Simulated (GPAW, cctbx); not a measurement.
## (GaAs)2(AlAs)2: what bonding does to one electron reflection, worked out

(GaAs)2(AlAs)2, P-4m2 (no. 115), a = 4.0677 Å, b = 4.0677 Å, c = 11.4934 Å, α = 90.00°, β = 90.00°, γ = 90.00°.

```csv
atom,mult.,x,y,z
As1,1,0,0,0
As2,2,1/2,1/2,0.2519
As3,1,0,0,1/2
Ga1,2,1/2,0,0.8745
Al1,2,1/2,0,0.3755
```

The cell is a (GaAs)2(AlAs)2 superlattice along [001] of the zinc-blende type, started at the mean lattice constant and relaxed freely, with no substrate.

A DFT run (GPAW, PBE, 450 eV, 6×6×3 k-points (along the axes of the calculation cell), Fermi–Dirac width 0.05 eV) gives the static X-ray structure factor of 110 as 38.629 e for the conventional cell; superposed free atoms give 38.225 e. **Problem.** Find the Fourier component V of the crystal potential and the two-beam extinction distance at 300 kV in both cases.

**1. Geometry**

The cell volume is Ω = 190.17 Å³ and d(110) = 2.8763 Å, so g = 1/d = 0.3477 Å⁻¹.

**2. The nuclei**

Electrons feel nuclei as well as electrons, so the nuclear charges are summed with the same phases.

Phase sums Σ exp(2πi h·x), turned so that the total is real and positive: As +4.000, Ga -2.000, Al -2.000. Then F_Z = 33 × (+4.000) + 31 × (-2.000) + 13 × (-2.000) = 44.00 e. The electron term has the same sign for this reflection.

**3. Mott–Bethe**

Poisson's equation, term by term, gives V = (e/4πε₀)(F_Z − F)/(πΩg²), with e/4πε₀ = 14.3996 V Å.

The prefactor is 14.3996 × 2.8763²/(π × 190.17) = 0.19940 V per electron. Free atoms: (44.00 − 38.225) × 0.19940 = 1.152 V. Crystal: (44.00 − 38.629) × 0.19940 = 1.071 V. F changes by +1.06 % and V by -7.0 %: the same 0.40 e is measured against F_Z − F = 5.8 e in place of F = 38.2 e.

**4. Extinction distance**

In the two-beam case ξ = 1/(λU) with U = 2γm₀eV/h², that is ξ = 150.41 V Å²/(γλV).

At 300 kV, λ = 0.01969 Å and γ = 1.5871. Free atoms: ξ = 4180 Å. Crystal: ξ = 4495 Å. The thickness fringes go as sin²(πt/ξ), so the two patterns slip by a quarter of a period when t|1/ξ₁ − 1/ξ₀| = 1/4, at t ≈ 1494 nm, thicker than usual samples. Thermal motion, absorption and many-beam coupling, left out here, change a real pattern.

**5. Answer**

V(110) is 1.07 V against 1.15 V, and ξ is 4495 against 4180 Å. Limits: static atoms, two beams.

Run times and hardware (AlGaAs2), on shared hosts:

| program | run | level | atoms | k-mesh | cutoff | hardware | wall time |
| --- | --- | --- | --- | --- | --- | --- | --- |
| GPAW | relaxation | PBE | 8 | 6×6×2 | 570 eV | 4 MPI ranks of Arm Neoverse V2 | 55 s |
| GPAW | SCF and density | PBE | 8 | 6×6×3 | 450 eV | 4 MPI ranks of Arm Neoverse V2 | 11 s |
| cctbx | structure factors | – | – | – | – | 1 thread of Arm Neoverse V2 | 0.25 s |

Each time is that of one step. Some steps read the files of earlier runs, which need not all be listed here.

[Outputs are excerpts: Python notices, other lines and further rows are left out; steps that failed or that the build refused (PBEsol, TPSS) are not shown.]

[Logs are printed without paths, hosts, clocks, repeated set-up lines and the standing remarks that a program may print on its own settings, such as how far it seeks lower states.]
